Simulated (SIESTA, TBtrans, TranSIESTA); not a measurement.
# 2 layers of MgO(001) between V(100) leads: electron transport, part 4 of 6

How does 2 layers of MgO(001) between V(100) leads carry current as the voltage rises? The current runs along the third cell vector; the first and last atoms are layers of the leads.

SIESTA 5.4.2, TranSIESTA 5.4.2 and TBtrans 5.4.2; PBEsol, numerical atomic orbitals (SZP), PseudoDojo norm-conserving files converted to PSML; Green functions with half-infinite leads (the session's first sound run).

So far, transmission at the Fermi level: step 4 (T(E) at 0 V, case first run) 0.0563. Also open channels of the lead: step 4 2.56.

### Step 5. Self-consistent junction under bias, bias -0.3 V

This step: PBEsol, numerical atomic orbitals (SZP), PseudoDojo norm-conserving files converted to PSML; open system by non-equilibrium Green functions (TranSIESTA 5.4.2).

The lower lead's level is set to -0.15 eV and the upper one's to +0.15 eV. The run starts from the density of the voltage before, since a large jump in bias often fails to converge.

DEV.fdf reads:

```
SystemLabel DEV
NumberOfAtoms 20
NumberOfSpecies 3
%block ChemicalSpeciesLabel
  1 23 V
  2 8 O
  3 12 Mg
%endblock ChemicalSpeciesLabel
LatticeConstant 1.0 Ang
%block LatticeVectors
  2.990000 0.000000 0.000000
  0.000000 2.990000 0.000000
  0.000000 0.000000 28.845000
%endblock LatticeVectors
AtomicCoordinatesFormat Ang
%block AtomicCoordinatesAndAtomicSpecies
  0.000000 0.000000 0.747500 1
  1.495000 1.495000 2.242500 1
  0.000000 0.000000 3.737500 1
  1.495000 1.495000 5.232500 1
  0.000000 0.000000 6.727500 1
  1.495000 1.495000 8.222500 1
  0.000000 0.000000 9.717500 1
  1.495000 1.495000 11.212500 1
  1.495000 1.495000 13.362500 2
  0.000000 0.000000 13.362500 3
  0.000000 0.000000 15.482500 2
  1.495000 1.495000 15.482500 3
  0.000000 0.000000 17.632500 1
  1.495000 1.495000 19.127500 1
  0.000000 0.000000 20.622500 1
  1.495000 1.495000 22.117500 1
  0.000000 0.000000 23.612500 1
  1.495000 1.495000 25.107500 1
  0.000000 0.000000 26.602500 1
  1.495000 1.495000 28.097500 1
%endblock AtomicCoordinatesAndAtomicSpecies
XC.Functional GGA
XC.Authors PBEsol
PAO.BasisSize SZP
PAO.EnergyShift 0.01 Ry
PAO.SplitNorm 0.15
Mesh.Cutoff 300 Ry
ElectronicTemperature 300 K
Spin non-polarized
MaxSCFIterations 120
SCF.MustConverge true
SCF.DM.Tolerance 0.002
SCF.H.Tolerance 0.03 eV
TS.SCF.DM.Tolerance 0.0001
TS.SCF.H.Tolerance 3.675e-04 Ry
SCF.Mixer.Method Pulay
SCF.Mixer.Weight 0.05
SCF.Mixer.History 4
WriteMullikenPop 1
%block kgrid.MonkhorstPack
  10 0 0 0.0
  0 10 0 0.0
  0 0 2 0.0
%endblock kgrid.MonkhorstPack
%block TS.Elecs
  Left
  Right
%endblock TS.Elecs
%block TS.Elec.Left
  HS ELEC.TSHS
  DM-init bulk
  chemical-potential Left
  semi-inf-direction -A3
  electrode-position 1
  bulk true
  Eta 0.0001 eV
  Out-of-core true
  tbt.Out-of-core false
%endblock TS.Elec.Left
%block TS.Elec.Right
  HS ELEC.TSHS
  DM-init bulk
  chemical-potential Right
  semi-inf-direction +A3
  electrode-position end -1
  bulk true
  Eta 0.0001 eV
  Out-of-core true
  tbt.Out-of-core false
%endblock TS.Elec.Right
%block TS.ChemPots
  Left
  Right
%endblock TS.ChemPots
%block TS.ChemPot.Left
  mu V/2
  contour.eq
    begin
      C-Left
      T-Left
    end
%endblock TS.ChemPot.Left
%block TS.Contour.C-Left
  part circle
  from -100.0 eV + V/2 to -10 kT + V/2
  points 40
  method g-legendre
%endblock TS.Contour.C-Left
%block TS.Contour.T-Left
  part tail
  from prev to inf
  points 10
  method g-fermi
%endblock TS.Contour.T-Left
%block TS.ChemPot.Right
  mu -V/2
  contour.eq
    begin
      C-Right
      T-Right
    end
%endblock TS.ChemPot.Right
%block TS.Contour.C-Right
  part circle
  from -100.0 eV - V/2 to -10 kT - V/2
  points 40
  method g-legendre
%endblock TS.Contour.C-Right
%block TS.Contour.T-Right
  part tail
  from prev to inf
  points 10
  method g-fermi
%endblock TS.Contour.T-Right
TS.Elecs.Neglect.Principal true
TS.Contours.Eq.Pole 2.5 eV
%block TS.Contours.nEq
  neq
%endblock TS.Contours.nEq
%block TS.Contour.nEq.neq
  part line
  from -|V|/2 - 5 kT to |V|/2 + 5 kT
  delta 0.02 eV
  method mid-rule
%endblock TS.Contour.nEq.neq
Diag.ParallelOverK true
SaveElectrostaticPotential true
DM.UseSaveDM true
SolutionMethod transiesta
TS.Voltage -0.3 eV
TS.SCF.dQ.Converge false
TS.Contours.nEq.Eta 0.005 eV
```

Run with:

```sh
OMP_NUM_THREADS=1 mpirun -n 4 siesta DEV.fdf > main.scf-0.3.out
```

The log of the run:

```text
[set-up: chosen lines alone; mixer, timer, moment and ruler lines and repeats of a warning are left out throughout]
                           *  WELCOME TO SIESTA  *
reinit: Reading from file DEV.fdf
reinit: System Label: DEV
Semicore shell(s) with  8 electrons included in the valence for V
Semicore shell(s) with  8 electrons included in the valence for Mg
# WARNING: This information might be incomplete!
siesta: System type = bulk
initatomlists: Number of atoms, orbitals, and projectors:     20   242   330
redata: Spin configuration                          = none
redata: Mesh Cutoff                                 =   300.0000 Ry
redata: Max. number of SCF Iter                     =      120
Total number of electrons:   240.000000
siesta: k-grid: Number of k-points = 116
Electrode: Left has very few k-points in the semi-infinite direction, at least 20 is recommended.
ts: Voltage                                         =   -0.3000 Volts
ts: Electronic temperature                          =  300.000000 K
ts: Solution method                                 =    BTD
ts:           >> Electrodes <<
ts: >> Left
ts:   Semi-infinite direction for electrode         = negative wrt. E3
ts:   Chemical shift                                =   -0.150000 eV
ts:   Electronic temperature                        =  300.000000 K
ts:   Bulk H, S in electrode region                 =    T
ts: >> Right
ts:   Semi-infinite direction for electrode         = positive wrt. E3
ts:   Chemical shift                                =    0.150000 eV
ts:   Electronic temperature                        =  300.000000 K
ts:   Bulk H, S in electrode region                 =    T
ts:            >> Residual contour <<
ts:    Number of poles                              =   16
ts:    Number of poles                              =   16
ts:          >> Equilibrium contour <<
ts:         >> non-Equilibrium contour <<
 Left principal cell is perfect!
 Right principal cell is perfect!
Attempting to read DM, EDM from TSDE file... Succeeded...
                     *  WELCOME TO TRANSIESTA  *
InitMesh: MESH = 32 x 32 x 320 = 327680
InitMesh: Mesh cutoff (required, used) =   300.000   316.563 Ry
[...]
transiesta: Charge distribution, target =    240.00000
Total charge                  [Q]  :    239.99780
Device                        [D]  :     83.29247
Left                          [E1] :    77.34056
Left                 / device [C1] :     0.68239
Right                         [E2] :    77.34056
Right                / device [C2] :     0.68238
Other                         [O]  :      0.65944
Excess charge                [dQ]  : -2.20230E-03
ts-q:         D        E1        C1        E2        C2         dQ
ts-q:    83.574    77.341     0.117    77.341     0.911 -0.571E-01
[...]
iscf     Eharris(eV)        E_KS(eV)     FreeEng(eV)     dDmax    Ef(eV) dHmax(eV)
ts-scf:    1   -46246.205689   -46309.711519   -46309.711519  0.095531 -6.646342 41.631474
ts-q:   138.467    77.341     1.327    77.341  -109.238 -0.541E+02
ts-scf:    2   234093.906024    33149.808557    33149.808557 19.668544 -6.646342**********
ts-q:    90.185    77.341     1.335    77.341     1.235  0.810E+01
ts-scf:    3   -39087.960444   -45893.387069   -45893.387069 19.522111 -6.646342347.297851
ts-q:    83.356    77.341     1.232    77.341     1.242  0.117E+01
ts-scf:    4   -46372.038437   -46358.355287   -46358.355287  0.710589 -6.646342 26.265919
ts-q:    83.460    77.341     0.978    77.341     1.066  0.845E+00
ts-scf:    5   -46353.485893   -46357.598528   -46357.598528  0.079771 -6.646342 22.633661
ts-q:    83.594    77.341     0.369    77.341     0.798  0.103E+00
ts-scf:    6   -46304.868411   -46334.970296   -46334.970296  0.076257 -6.646342 24.230317
ts-q:   220.690    77.341  -272.017    77.341    -0.752 -0.137E+03
ts-scf:    7  1334715.512479   331474.123152   331474.123152 34.949151 -6.646342**********
[... cut ...]
[...]
ts-q:    83.300    77.341     0.689    77.341     0.681  0.106E-01
ts-scf:   24   -46344.047190   -46343.591459   -46343.591459  0.001782 -6.646342  0.831470
ts-q:    83.299    77.341     0.675    77.341     0.685  0.799E-03
ts-scf:   25   -46343.149822   -46343.378321   -46343.378321  0.001150 -6.646342  0.240822
ts-q:    83.295    77.341     0.680    77.341     0.679 -0.613E-02
ts-scf:   26   -46343.209797   -46343.300482   -46343.300482  0.003167 -6.646342  0.506576
ts-q:    83.305    77.341     0.674    77.341     0.673 -0.677E-02
ts-scf:   27   -46342.914819   -46343.109015   -46343.109015  0.002062 -6.646342  0.235434
ts-q:    83.288    77.341     0.673    77.341     0.669 -0.285E-01
[... further lines left out ...]
ts-q:    83.297    77.341     0.679    77.341     0.681 -0.279E-02
ts-scf:   42   -46343.406832   -46343.368129   -46343.368129  0.000514 -6.646342  0.047741
ts-q:    83.296    77.341     0.680    77.341     0.681 -0.185E-02
ts-scf:   43   -46343.458874   -46343.413040   -46343.413040  0.000147 -6.646342  0.043064
ts-q:    83.297    77.341     0.679    77.341     0.681 -0.242E-02
ts-scf:   44   -46343.363013   -46343.388318   -46343.388318  0.000207 -6.646342  0.018778
ts-q:    83.297    77.341     0.679    77.341     0.682 -0.240E-02
ts-scf:   45   -46343.419746   -46343.404021   -46343.404021  0.000134 -6.646342  0.013052
ts-q:    83.297    77.341     0.679    77.341     0.682 -0.213E-02
ts-scf:   46   -46343.417964   -46343.410869   -46343.410869  0.000103 -6.646342  0.014717
ts-q:    83.298    77.341     0.680    77.341     0.681 -0.762E-03
ts-scf:   47   -46343.457037   -46343.433290   -46343.433290  0.000170 -6.646342  0.083394
ts-q:    83.297    77.341     0.679    77.341     0.681 -0.237E-02
ts-scf:   48   -46343.371235   -46343.403118   -46343.403118  0.000176 -6.646342  0.010784
ts-q:    83.297    77.341     0.679    77.341     0.682 -0.225E-02
ts-scf:   49   -46343.415624   -46343.409318   -46343.409318  0.000037 -6.646342  0.009793
ts-q:    83.297    77.341     0.679    77.341     0.682 -0.222E-02
ts-scf:   50   -46343.419537   -46343.414401   -46343.414401  0.000089 -6.646342  0.013745
ts-q:    83.297    77.341     0.679    77.341     0.682 -0.224E-02
ts-scf:   51   -46343.411119   -46343.412785   -46343.412785  0.000090 -6.646342  0.008344
ts-q:    83.296    77.341     0.679    77.341     0.682 -0.240E-02
ts-scf:   52   -46343.416922   -46343.414927   -46343.414927  0.000048 -6.646342  0.010625
ts-q:    83.296    77.341     0.679    77.341     0.682 -0.222E-02
ts-scf:   53   -46343.433390   -46343.424071   -46343.424071  0.000082 -6.646342  0.001928
SCF Convergence by DM+H criterion
max |DM_out - DM_in|         :     0.0000819976
max |H_out - H_in|      (eV) :     0.0019280853
     Q(TS) - Q(dev)          :    -0.0022212113
SCF cycle converged after 53 iterations
[...]
siesta: E_KS(eV) =           -36205.8349
[...]
Max    1.186871    constrained
[...]
Max    1.186871    constrained
[...]
transiesta: Charge distribution, target =    240.00000
Total charge                  [Q]  :    239.99778
Device                        [D]  :     83.29635
Left                          [E1] :    77.34056
Left                 / device [C1] :     0.67914
Right                         [E2] :    77.34056
Right                / device [C2] :     0.68173
Other                         [O]  :      0.65944
Excess charge                [dQ]  : -2.22121E-03
[...]
siesta: Final energy (eV):
siesta:  Band Struct. =   -8326.703677
siesta:       Kinetic =   15853.861207
siesta:       Hartree =    8948.343635
siesta:         Edftu =       0.000000
siesta:       Eso     =       0.000000
siesta:    Ext. field =       0.000000
siesta:         Exch. =   -5223.698755
siesta:         Corr. =    -379.330996
siesta:     Bulk bias =       0.000000
siesta:   Exch.-corr. =   -5603.029751
siesta:  Ion-electron =  -36237.703377
siesta:       Ion-ion =  -19167.306627
siesta:       Ekinion =       0.000000
siesta: D3 dispersion =       0.000000
siesta:         Total =  -36205.834913
ts:         E-dN  =      -0.414735
ts:     Band Stru =   -2996.606151
ts:       Kinetic =    5820.500062
ts:      Ion-elec =  -36341.931389
ts:         Total =  -46343.424071
siesta:         Fermi =      -6.646342
siesta: Atomic forces (eV/Ang):
siesta:      1    0.000000    0.000000    0.020623
siesta:      2   -0.000000   -0.000000   -0.047879
siesta:      3   -0.000001    0.000027   -0.005586
siesta:      4   -0.001223    0.001048   -0.006318
siesta:      5   -0.000310    0.000486   -0.203480
siesta:      6    0.007931    0.002863    0.556604
siesta:      7   -0.008013    0.006989    1.011428
siesta:      8    0.001126   -0.009411   -1.032464
siesta:      9    0.001078   -0.001750    0.121348
siesta:     10    0.000805   -0.001396   -0.861523
siesta:     11   -0.000283    0.000630   -0.350506
siesta:     12    0.000722   -0.000885    1.063696
siesta:     13   -0.000714   -0.001532    1.186871
siesta:     14    0.000142    0.001098   -1.022576
siesta:     15   -0.001483    0.002166   -0.638884
siesta:     16   -0.000060    0.000291    0.248963
siesta:     17    0.000284   -0.000594    0.016920
siesta:     18    0.000019   -0.000043    0.004177
siesta:     19   -0.000000    0.000000   -0.027653
siesta:     20    0.000000   -0.000000    0.000092
siesta: ----------------------------------------
siesta:    Tot    0.000020   -0.000015    0.033853
[...]
WARNING: BASIS_ENTHALPY and BASIS_HARRIS_ENTHALPY files are deprecated. They will be removed in future releases.
[...]
Mulliken Atomic Populations:
Atom #   charge [q] valence [e]  Species
     1    -0.000000   13.000000  V
     2    -0.000000   13.000000  V
     3     0.000006   12.999994  V
     4    -0.000052   13.000052  V
     5     0.001323   12.998677  V
     6    -0.011126   13.011126  V
     7     0.010787   12.989213  V
     8     0.119002   12.880998  V
     9    -0.567626    6.567626  O
    10     0.451864    9.548136  Mg
    11    -0.568827    6.568827  O
    12     0.444370    9.555630  Mg
    13     0.118878   12.881122  V
    14     0.014768   12.985232  V
    15    -0.012126   13.012126  V
    16     0.000974   12.999026  V
    17     0.000003   12.999997  V
    18     0.000003   12.999997  V
    19     0.000000   13.000000  V
    20     0.000000   13.000000  V
--------------------
 Total     0.002221
[...]
Job completed
Job completed
```

It took 10 min on 4 MPI ranks of Arm Neoverse V1, shared host; peak memory 0.87 GiB.

Numbers from this step:

```yaml
excess_charge_of_the_open_region: -0.00222 e
```

Electrostatic, planar mean. Table of potential energy less that at 0 V, bias -0.3 V by z:

```csv
z (Å),"potential energy less that at 0 V, bias -0.3 V (eV)"
0,-0.150
1,-0.150
2,-0.150
3,-0.149
4,-0.149
5,-0.149
6,-0.149
7,-0.150
8,-0.154
9,-0.145
10,-0.155
11,-0.139
12,-0.117
13,-0.0799
14,-0.0298
15,0.0393
16,0.0831
17,0.134
18,0.141
19,0.142
20,0.147
21,0.149
22,0.148
23,0.149
24,0.149
25,0.150
26,0.150
27,0.150
28,0.151
```

The open region is not held to a fixed charge; it ends 0.0022 electron under neutrality, which is small. Between means over 1.5 Å inside either lead (below z = 11.2 and above 17.6 Å) the potential energy changes by 96.9 % of the bias.

### Step 6. Transmission and current under bias, bias -0.3 V

This step: PBEsol, numerical atomic orbitals (SZP), PseudoDojo norm-conserving files converted to PSML; open system by non-equilibrium Green functions (TBtrans 5.4.2).

The transmission is formed anew from the Hamiltonian under bias, and the current is its integral weighted by the difference of the leads' Fermi functions.

TBT.fdf reads:

```
TS.Voltage -0.3 eV
%block TBT.k
  18 0 0 0.0
  0 18 0 0.0
  0 0 1 0.0
%endblock TBT.k
%block TBT.Contour.line
  from -1.02 eV to 1.02 eV
  delta 0.04 eV
  method mid-rule
%endblock TBT.Contour.line
TBT.T.Bulk true
TBT.DOS.Gf true
TBT.T.Eig 0
TBT.Elecs.Eta 0.0001 eV
%include DEV.fdf
```

Run with:

```sh
OMP_NUM_THREADS=1 mpirun -n 4 tbtrans TBT.fdf > main.tbt-0.3.out
```

The log of the run:

```text
[set-up: chosen lines alone; mixer, timer, moment and ruler lines and repeats of a warning are left out throughout]
                           *  WELCOME TO TBtrans  *
reinit: Reading from file TBT.fdf
reinit: System Label: DEV
tbt: Number of transport k-points = 164
tbt: Electronic temperature (reference)             =  300.0000 K
tbt: Voltage                                        =   -0.3000 Volts
tbt:           >> Electrodes <<
tbt: >> Left
tbt:   Chemical shift                               =   -0.150000 eV
tbt:   Electronic temperature                       =  300.000000 K
tbt:   Electrode self-energy imaginary Eta          =  0.1000E-03 eV
tbt: >> Right
tbt:   Chemical shift                               =    0.150000 eV
tbt:   Electronic temperature                       =  300.000000 K
tbt:   Electrode self-energy imaginary Eta          =  0.1000E-03 eV
ts:              >> TBtrans contour <<
 Left principal cell is perfect!
 Right principal cell is perfect!
Region (8): [A]-device
  [ 7 -- 14 ]
  [ 1 -- 6 ]
  [ 15 -- 20 ]
  [ 10 -- 14 ]
Region (2): [TRI] device region
tbt: [memory] sum of electrode and sparse: 6.058 MB
tbt: Estimated file size of DEV.TBT.nc: 7.826 MB
[...]
Currents (ensure entire Fermi function window):
Left -> Right, V [V] / I [A]: -.300000     V / -.563626E-06 A
Left -> Right, V [V] / P [W]: -.300000     V / -.849048E-07 W
```

It took 1.9 min on 4 MPI ranks; peak memory 0.18 GiB.

Numbers from this step:

* transmission at the Fermi level: 0.04748
* current: -1.13e-6 A, both spins

One spin; bias -0.3 V. Table of transmission by energy, zero at the mean Fermi level:

energy (eV), transmission and a bar from the least value:
```
   -1.000     0.0102 
   -0.920     0.0154 ####
   -0.880     0.0145 ###
   -0.800     0.0173 #####
   -0.720     0.0185 ######
   -0.640     0.0360 ################
   -0.600     0.0283 ############
   -0.520     0.0348 ################
   -0.480     0.0382 ##################
   -0.440     0.0358 ################
   -0.360     0.0377 #################
   -0.320     0.0330 ##############
   -0.240     0.0491 ########################
   -0.160     0.0518 ##########################
   -0.120     0.0525 ##########################
   -0.040     0.0429 #####################
    0.000     0.0475 #######################
    0.040     0.0495 #########################
    0.080     0.0582 ##############################
    0.120     0.0503 #########################
    0.160     0.0452 ######################
    0.240     0.0219 ########
    0.320     0.0100 
    0.360     0.0094 
    0.440     0.0098 
    0.520     0.0129 ##
    0.600     0.0105 #
    0.640     0.0102 
    0.720     0.0124 ##
    0.800     0.0201 #######
    0.880     0.0263 ##########
    0.920     0.0204 #######
    1.000     0.0137 ###
```

The current is -1.13 μA for both spins, so I/V is 0.0485 G0. TBtrans prints one spin, half of that. By hand: Landauer's sum over the window from -0.15 to 0.15 eV: T at five even points is 0.0520, 0.0428, 0.0475, 0.0571, 0.0465, Simpson's rule gives a mean of 0.0494, and I ≈ 77.48 µS × 0.0494 × -0.3 V = -1.15 μA, with sharp Fermi edges.

(Part 4 of 6 ends here.)

[Logs are printed without paths, hosts, clocks, repeated set-up lines and the standing remarks that a program may print on its own settings, such as how far it seeks lower states.]

[Hosts, paths, dates, database ids (printed as entryN), source tags and the programs' standing remarks are cut or masked in the printed files.]

[The hand estimate by Mott's formula is printed only where it lies within 25 % of the full integral.]
